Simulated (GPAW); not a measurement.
Records of electronic-structure calculations.

**Alpha-In2S3 ferroelectric layer monolayer: work function by functional and basis**

The cell holds 5 atoms: 3 S and 2 In. Cell: a = 3.922 Å, b = 3.922 Å, c = 20.383 Å, α = 90.0°, β = 90.0°, γ = 120.0°. Vacuum lies along c.

```xyz
5
Lattice="3.9219 0.0000 0.0000 -1.9609 3.3965 0.0000 0.0000 0.0000 20.3831" Properties=species:S:1:pos:R:3
S     0.0000    0.0000    7.0000
In    0.0000    2.2643    8.1429
S     0.0000    2.2643   10.5525
In    1.9609    1.1322   12.1772
S     0.0000    0.0000   13.3831
```

```yaml
method: GPAW, PAW setups; slab in vacuum (and 2 further levels or steps)
program: GPAW 26.7.0
settings_of_one_run: mode pw, cutoff 400 eV, PBE, k mesh (9, 9), fermi-dirac smearing, smearing width 0.05 eV, nbands 160, dipole on, probe 4.8 Å, vac 7 Å
cost: 10 runs, 30 min in all on 1 thread of Arm Neoverse V1, shared host (the runs of this entry)
notes: The levels nearest the Fermi level on the mesh lie 1.15 eV apart, so the slab is gapped there: the smearing puts the Fermi level inside the gap, and from either face the ionisation energy is the work function plus 0.64 eV. Both are Kohn-Sham levels on the mesh, and semilocal gaps are too small, so the affinity tends to come out too large and the ionisation energy too small. Work functions of a gapped slab move with the place of the Fermi level in the gap; over the runs without a planted fault the highest filled level on the mesh lies 6.99 (revPBE) to 7.43 eV (vdW-DF2) under the upper vacuum level. The relaxation of atoms and cell ran in a fully periodic cell without the dipole layer, so the atoms of this polar layer felt a small spurious field. The layer’s cell and atoms come from the relaxation; spin-orbit coupling and temperature are left out.
work_function_upper_and_lower_face_fermi_level_placed_in_the_gap_by_the_smearing: 6.410 and 4.956 eV
ionisation_energy_from_the_upper_face_highest_filled_level_on_the_mesh: 7.05 eV
electron_affinity_from_the_upper_face_lowest_empty_kohn_sham_level_on_the_mesh: 5.90 eV
dipole_along_the_normal: -0.107 e Å
```

With plane waves and PBE the ionisation energy from the upper face is 7.05 eV and the Kohn-Sham electron affinity 5.90 eV. The two faces differ by 1.5 eV, the step that the slab's dipole makes (e p/(ε0 A) gives 1.5 eV), so the dipole layer is needed.

[Logs are printed without paths, hosts, clocks, repeated set-up lines and the standing remarks that a program may print on its own settings, such as how far it seeks lower states.]

[Hosts, paths, dates, database ids (printed as entryN), source tags and the programs' standing remarks are cut or masked in the printed files.]
